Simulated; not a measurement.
## In in Au(111), 2x2: scattering by a point defect

Aim: the resistance that In in Au(111), 2x2 adds to the host.

Main program and level: unnamed code; plane-wave DFT, PBE, PAW files; ballistic transport by layer matching (Landauer), zero bias; PAW set soft_1, in the first sound run; inputs show where later runs differ.

Most raw output is cut from this account.

### 1. The structure

The cell holds 44 atoms: 43 Au and 1 In. Its edges and angles: a = 5.768 Å, b = 5.768 Å, c = 25.954 Å, α = 86.8°, β = 93.2°, γ = 120.0°. It derives from Au. Regions: lead, 24 atoms (24 Au); scattering region, 20 atoms (19 Au and 1 In). The structure is stacked along c, and the current runs across the ab planes.

### 2. Transmission at ideal sites

The defect sits in one plane of the supercell, all atoms on ideal sites; the layers about the cell's end are the lead. The mesh across the current, 12×12, is finer than the density's, because channels open and close sharply across the zone. Energies from -0.1 to 0.1 eV in steps of 0.05 eV are too few for the program's thermal sum, so it prints no conductance; for a metal the transmission near the Fermi level serves, at a fraction of the cost.

input.yaml

```yaml
crystal:
  lattice:
    - [5.7675164607, 0.0, 0.0]
    - [-2.8837582304, 4.9948157718, 0.0]
    - [-1.4418791152, 0.8324692953, 25.9003660885]
  atoms:
    - { symbol: Au, position: [0.0075757576, 0.9924242424, 0.0454545455] }
    - { symbol: Au, position: [0.0075757576, 0.4924242424, 0.0454545455] }
    - { symbol: Au, position: [0.5075757576, 0.9924242424, 0.0454545455] }
    - { symbol: Au, position: [0.5075757576, 0.4924242424, 0.0454545455] }
    - { symbol: Au, position: [0.1893939394, 0.3106060606, 0.1363636364] }
    - { symbol: Au, position: [0.1893939394, 0.8106060606, 0.1363636364] }
    - { symbol: Au, position: [0.6893939394, 0.3106060606, 0.1363636364] }
    - { symbol: Au, position: [0.6893939394, 0.8106060606, 0.1363636364] }
[... 32 atom lines left out ...]
    - { symbol: Au, position: [0.3257575758, 0.1742424242, 0.9545454545] }
    - { symbol: Au, position: [0.3257575758, 0.6742424242, 0.9545454545] }
    - { symbol: Au, position: [0.8257575758, 0.1742424242, 0.9545454545] }
    - { symbol: Au, position: [0.8257575758, 0.6742424242, 0.9545454545] }
kpoints:
  mp_grid: { grid: [5, 5, 1] }
hamiltonian:
  xc: pbe
  pseudopotentials: { kind: paw, paw: { folder: soft_1 } }
scf:
  occupations: { method: fermi_dirac, width: 0.1 }
output:
  transmission: { leads: [[0, 4]], kmesh: [12, 12], e_range: [-0.1, 0.1], de: 0.05 }
  write_potential: true
  write_density: true
  volumetric_format: npy
  elf: true
```

On the command line:

```
$ dft run input.yaml --threads 4 --pin off --max-ram 15360MiB --backend cpu --events-out ev --progress --plain --runs-dir out
```

Elapsed: 15 min, on 4 threads of Arm Neoverse N1, shared host; peak memory 6.4 GiB; 56 min of CPU time.

Numbers from this step:

```
free energy                                    : -571098.9557 eV
energy at zero smearing                        : -571098.6979 eV
Fermi energy                                   : 20.68 eV
cell area                                      : 28.81 Å²
transmission per spin nearest the Fermi level  : 2.951
open channels per spin nearest the Fermi level : 3.188
step of the lead's potential                   : 5.4 meV
```

Per spin. Transmission, zone mean against energy, zero at the Fermi level:

| energy (eV) | transmission, zone mean |
| --- | --- |
| -0.1000 | 2.90 |
| -0.0500 | 2.95 |
| 0.0000 | 2.95 |
| 0.0500 | 2.95 |
| 0.1000 | 2.95 |

Per spin. The open channels, zone mean, lead by energy, zero at the Fermi level:

| energy (eV) | open channels, zone mean, lead |
| --- | --- |
| -0.1000 | 3.19 |
| -0.0500 | 3.19 |
| 0.0000 | 3.19 |
| 0.0500 | 3.19 |
| 0.1000 | 3.15 |

Transmission over k1 and k2. At 0.0000 eV from the Fermi level.

Ten even steps from '_' (1.43) to '@' (3.78):
```
**@@********@@**********
****@@******@@**********
******@@++++@@**********
******++**==**++********
******++==::::==++******
@@@@@@@@**::__::**@@@@@@
********++==::::==++****
**********++**==**++****
************@@++++@@****
************@@******@@**
************@@********@@
@@**********@@**********
```
Columns: k1 (b1) from -0.5 to 0.417; rows upwards: k2 (b2) from -0.5 to 0.417.

Open channels over k1 and k2. At 0.0000 eV from the Fermi level.

Values, 12 rows by 12 columns:
```
3.00 4.00 3.00 3.00 3.00 3.00 4.00 3.00 3.00 3.00 3.00 3.00
3.00 3.00 4.00 3.00 3.00 3.00 4.00 3.00 3.00 3.00 3.00 3.00
3.00 3.00 3.00 4.00 3.00 3.00 4.00 3.00 3.00 3.00 3.00 3.00
3.00 3.00 3.00 3.00 4.00 3.00 4.00 3.00 3.00 3.00 3.00 3.00
3.00 3.00 3.00 3.00 3.00 3.00 3.00 3.00 3.00 3.00 3.00 3.00
4.00 4.00 4.00 4.00 4.00 3.00 3.00 3.00 4.00 4.00 4.00 4.00
3.00 3.00 3.00 3.00 3.00 3.00 3.00 3.00 3.00 3.00 3.00 3.00
3.00 3.00 3.00 3.00 3.00 3.00 4.00 3.00 4.00 3.00 3.00 3.00
3.00 3.00 3.00 3.00 3.00 3.00 4.00 3.00 3.00 4.00 3.00 3.00
3.00 3.00 3.00 3.00 3.00 3.00 4.00 3.00 3.00 3.00 4.00 3.00
3.00 3.00 3.00 3.00 3.00 3.00 4.00 3.00 3.00 3.00 3.00 4.00
4.00 3.00 3.00 3.00 3.00 3.00 4.00 3.00 3.00 3.00 3.00 3.00
```
Columns: k1 (b1) from -0.5 to 0.417; rows upwards: k2 (b2) from -0.5 to 0.417.

Electrostatic potential energy in the ca plane at fractional y = 0.083, with atoms of In and Au within 0.2 Å of it. With pseudopotentials it is smooth inside the atoms' cores, unlike the true potential.

Ten even steps from '0' (-24 eV) to '9' (23 eV), each cell a mean:
```
99984113799889999999998300017999999999999961
99961000599999999999998200027999999999889973
99961000599999999999998510158998899986558998
99974113799767899987899866689986689974236999
99998668997424799866799998999975579973136999
89999999996213699865799987889986689986468986
89999889997434799877899743468998899998889972
99996435899778999999998411137999999999999960
99972001699999999999997311127999999999999962
99961000599999999999998411148999999998778986
99972001699888999988998643478987789985347999
99986336898645899876799987899976579973126999
99999889997313699755799998999976679974247998
89999999997323799866899876689987889997779984
99998767998656899988999620148999999999999961
```
Columns run along c (16.0 Å, from fractional 0.15 to 0.76 of the cell; values clipped at the 3rd and 97th percentile), rows up along a (5.8 Å). Atoms in or near the plane, at fractional coordinates: In at (0.50, 0.42), Au at (0.50, 0.92).

ELF in the ca plane at fractional y = 0.083, with atoms of In and Au within 0.2 Å of it. It is the smooth field of the valence electrons, not physical close to the nuclei.

Ten even steps from '0' (0.00) to '9' (0.73), each cell a mean:
```
22235666422333211222223689864222221112222346
22246887532222111222223689863222221123332235
22246887532222211222223567653223332234543223
22235665323344322333322345432234432245664322
22223443224565422345432333332345543245664322
32222222234666432345432222222344432234543234
32222333224565422334332222222333322223332246
22234555323343322223332210122332221112222346
22246776432222211222332200022332221122222246
22246897532222211222332210122333322223443234
22246776422333222233332222222334432235654323
22235654323455322344433222222345543245664322
32223333224666432345432233332345432245654223
32222222234665432344332345432233332234443235
32223443323454322233323467653222222122222246
```
Columns run along c (16.0 Å, from fractional 0.15 to 0.76 of the cell), rows up along a (5.8 Å). Atoms in or near the plane, at fractional coordinates: In at (0.50, 0.42), Au at (0.50, 0.92).

Valence density in the ca plane at fractional y = 0.083, with atoms of In and Au within 0.2 Å of it. It is the smooth field of the valence electrons, not physical close to the nuclei.

Ten steps, logarithmic in the rise over the least value, from '0' (0 e/Å³) to '9' (13 e/Å³), each cell a mean:
```
11135776421222100011113699973111100000111247
11147998521111000011113699973111110012221136
11247998521111100111112578752112221124543223
11136776312343211233211244421134432236764211
21113443113565321344321112111234432236764212
21001221124676422344321112211134421124543124
21001222113565311233211245531122210012221137
21124665312343200122111478752111100001111247
11136887421111000011112589862111100001111147
11247998521111000011112578752112210013432124
11147887421222100122211245421123321135654212
11124664212454311234321112111134432236764211
21012222123676422344321112111234432135653212
21001111124676421344311234421123321123432135
21012443213454211122212478752111110001111247
```
Columns run along c (16.0 Å, from fractional 0.15 to 0.76 of the cell), rows up along a (5.8 Å). Atoms in or near the plane, at fractional coordinates: In at (0.50, 0.42), Au at (0.50, 0.92).

Over the solved energies the transmission per spin lies between 2.90 and 2.95, out of 3.18 channels of the lead on average (up to 3.19).

### 3. Resistance at ideal sites

This step: plane-wave DFT, PBE, PAW files; ballistic transport by layer matching (Landauer), zero bias; area resistance of the defect plane and resistivity an atomic per cent; PAW set soft_1.

This step gave:

- area resistance: 0.09348 fΩ m²
- T over the leads' mean channel count: 0.9258
- resistivity per at.% scaled from this dense plane, with the factor 3/4 for isotropic scattering: 1.191 µΩ cm

Averaged over the energies near the Fermi level, 92.6 % of the channels pass, which makes 0.0935 fΩ m².

By hand, with T and the leads' channels N averaged over the energies near the Fermi level: RA = A (h/2e²)(1/T − 1/N) = 28.81×10⁻²⁰ m² × 12 906 Ω × (1/2.951 − 1/3.188) = 0.0935 fΩ m². Per atomic per cent: RA × A / V_atom × 0.01 × 3/4 = 1.19 µΩ cm, with the host's V_atom = 16.96 Å³.

### 4. Relaxing the neighbours

The neighbours of the defect are let go while the lead's layers stay on their sites, since a lead must repeat to 0.01 Å.

This step: plane-wave DFT, PBE, PAW files; relaxation with the lead's layers held; PAW set soft_1.

Edit input.yaml of step 2 so:

```diff
@@ -57,7 +57,6 @@
   occupations: { method: fermi_dirac, width: 0.1 }
-output:
-  transmission: { leads: [[0, 4]], kmesh: [12, 12], e_range: [-0.1, 0.1], de: 0.05 }
-  write_potential: true
-  write_density: true
-  volumetric_format: npy
-  elf: true
+relax:
+  f_tol: 0.03
+  max_steps: 40
+  constraints:
+    - { sites: [0, 1, 2, 3, 4, 5, 6, 7, 8, 9, 10, 11, 32, 33, 34, 35, 36, 37, 38, 39, 40, 41, 42, 43] }
```

Run time: 6.1 min. Hardware: 4 threads; peak memory 6.5 GiB.

Relaxation path:

| step | energy less that of the first step (eV) | largest force component (eV/Å) |
| --- | --- | --- |
| 1 | 0.0000 | 0.1106 |
| 2 | 0.0131 | 0.1475 |
| 3 | -0.0099 | 0.0050 |

Relaxation step 2 was tried and not accepted.

The run keeps the 4 symmetry operations that it works with, so distortions that break them were not tested.

The atoms that moved most (Å):

| atom | dx | dy | dz | length |
| --- | --- | --- | --- | --- |
| Au32 | -0.001 | 0.000 | 0.021 | 0.021 |
| Au14 | 0.001 | 0.000 | -0.021 | 0.021 |
| Au26 | -0.001 | 0.001 | 0.019 | 0.019 |
| Au20 | 0.001 | -0.001 | -0.019 | 0.019 |
| Au27 | 0.002 | -0.001 | 0.017 | 0.018 |
| Au17 | -0.002 | 0.001 | -0.017 | 0.018 |
| Au28 | -0.001 | 0.002 | 0.017 | 0.017 |
| Au25 | -0.002 | 0.000 | 0.017 | 0.017 |

Numbers from this step:

```yaml
free_energy: -571098.9657 eV
energy_at_zero_smearing: -571098.7085 eV
```

The largest force component on a free atom ends at 0.0050 eV/Å, under the tolerance of 0.03, after 3 steps.

### 5. Transmission after relaxation, relaxed yes

The transmission is solved again on the relaxed atoms.

This step: plane-wave DFT, PBE, PAW files; ballistic transport by layer matching (Landauer), zero bias; PAW set soft_1.

input.yaml

```yaml
crystal:
  lattice:
    - [5.7675164608, 0.0, 0.0]
    - [-2.8837582304, 4.9948157717, 0.0]
    - [-1.4418791152, 0.8324692953, 25.9003660885]
  atoms:
    - { symbol: Au, position: [0.0075757576, 0.9924242424, 0.0454545455] }
    - { symbol: Au, position: [0.0075757576, 0.4924242424, 0.0454545455] }
    - { symbol: Au, position: [0.5075757576, 0.9924242424, 0.0454545455] }
    - { symbol: Au, position: [0.5075757576, 0.4924242424, 0.0454545455] }
    - { symbol: Au, position: [0.1893939394, 0.3106060606, 0.1363636364] }
    - { symbol: Au, position: [0.1893939394, 0.8106060606, 0.1363636364] }
    - { symbol: Au, position: [0.6893939394, 0.3106060606, 0.1363636364] }
    - { symbol: Au, position: [0.6893939394, 0.8106060606, 0.1363636364] }
[... 32 atom lines left out ...]
    - { symbol: Au, position: [0.3257575758, 0.1742424242, 0.9545454545] }
    - { symbol: Au, position: [0.3257575758, 0.6742424242, 0.9545454545] }
    - { symbol: Au, position: [0.8257575758, 0.1742424242, 0.9545454545] }
    - { symbol: Au, position: [0.8257575758, 0.6742424242, 0.9545454545] }
kpoints:
  mp_grid: { grid: [5, 5, 1] }
hamiltonian:
  xc: pbe
  pseudopotentials: { kind: paw, paw: { folder: soft_1 } }
scf:
  occupations: { method: fermi_dirac, width: 0.1 }
output:
  transmission:
    leads: [[0, 4]]
    kmesh: [10, 10]
    e_range: [-0.05, 0.05]
    de: 0.05
  write_potential: true
  write_density: true
  volumetric_format: npy
```

Elapsed: 10 min, on 4 threads; peak memory 6.4 GiB; 40 min of CPU time.

Numbers from this step:

| Property | Result |
| --- | --- |
| free energy | -571098.9656 eV |
| energy at zero smearing | -571098.7083 eV |
| transmission per spin nearest the Fermi level | 2.905 |
| open channels per spin nearest the Fermi level | 3.21 |
| step of the lead's potential | 6.3 meV |

Per spin. The transmission, zone mean by energy, zero at the Fermi level:

| energy (eV) | transmission, zone mean |
| --- | --- |
| -0.0500 | 2.96 |
| 0.0000 | 2.90 |
| 0.0500 | 2.90 |

Transmission over k1 and k2. At 0.0000 eV from the Fermi level.

Values, 10 rows by 10 columns:
```
2.42 3.72 2.81 2.90 2.81 3.72 2.39 2.87 2.86 2.87
2.88 2.81 3.73 2.86 2.86 3.73 2.81 2.89 2.87 2.86
2.88 2.90 2.86 3.48 2.47 3.48 2.85 2.90 2.89 2.87
2.39 2.81 2.86 2.47 2.40 2.40 2.47 2.85 2.81 2.39
3.71 3.72 3.73 3.48 2.40 1.42 2.40 3.48 3.73 3.72
2.39 2.39 2.81 2.85 2.47 2.40 2.40 2.47 2.86 2.81
2.88 2.87 2.89 2.90 2.85 3.48 2.47 3.48 2.86 2.90
2.88 2.86 2.87 2.89 2.81 3.73 2.86 2.86 3.73 2.81
2.42 2.87 2.86 2.87 2.39 3.72 2.81 2.90 2.81 3.72
3.71 2.42 2.88 2.88 2.39 3.71 2.39 2.88 2.88 2.42
```
Columns: k1 (b1) from -0.5 to 0.4; rows upwards: k2 (b2) from -0.5 to 0.4.

Over the solved energies the transmission per spin lies between 2.90 and 2.96, out of 3.21 channels of the lead on average (up to 3.21).

### 6. Resistance after relaxation

This step: plane-wave DFT, PBE, PAW files; ballistic transport by layer matching (Landauer), zero bias; area resistance of the defect plane and resistivity an atomic per cent; PAW set soft_1.

Numbers from this step:

```
area resistance                                                                                 : 0.1146 fΩ m²
T over the leads' mean channel count                                                            : 0.9100
resistivity per at.% scaled from this dense plane, with the factor 3/4 for isotropic scattering : 1.460 µΩ cm
```

Averaged over the energies near the Fermi level, 91.0 % of the channels pass, which makes 0.115 fΩ m², against 0.0935 on ideal sites.

### 7. Summary of results

- share of channels that pass, rigid: 0.926
- area resistance, rigid: 0.0935 fΩ m²
- resistivity per at.% from the area resistance, times 3/4, rigid: 1.19 µΩ cm
- share of channels that pass, relaxed: 0.910
- area resistance, relaxed: 0.115 fΩ m²
- resistivity per at.% from the area resistance, times 3/4, relaxed: 1.46 µΩ cm

The plane of defects adds 0.11 fΩ m². Scaled to one atomic per cent that is 1.9 µΩ cm as it stands and 1.5 with the factor 3/4 for isotropic scattering on a spherical Fermi surface. These are rough estimates of the dilute value, not bounds. One In in each 2x2 cell reflects 9.0 % of the lead's channels. The relaxed cell differs by 23 % in resistance; between the two runs the lead's own channel count goes from 3.19 to 3.21, so sampling may have a part in it. The defects form a dense periodic sheet that scatters coherently, unlike a dilute random alloy. T and N are means over the solved energies nearest the Fermi level. Spin-orbit coupling is left out, which matters for Au.

[Logs are printed without paths, hosts, clocks, repeated set-up lines and the standing remarks that a program may print on its own settings, such as how far it seeks lower states.]

[Hosts, paths, dates, database ids (printed as entryN), source tags and the programs' standing remarks are cut or masked in the printed files.]
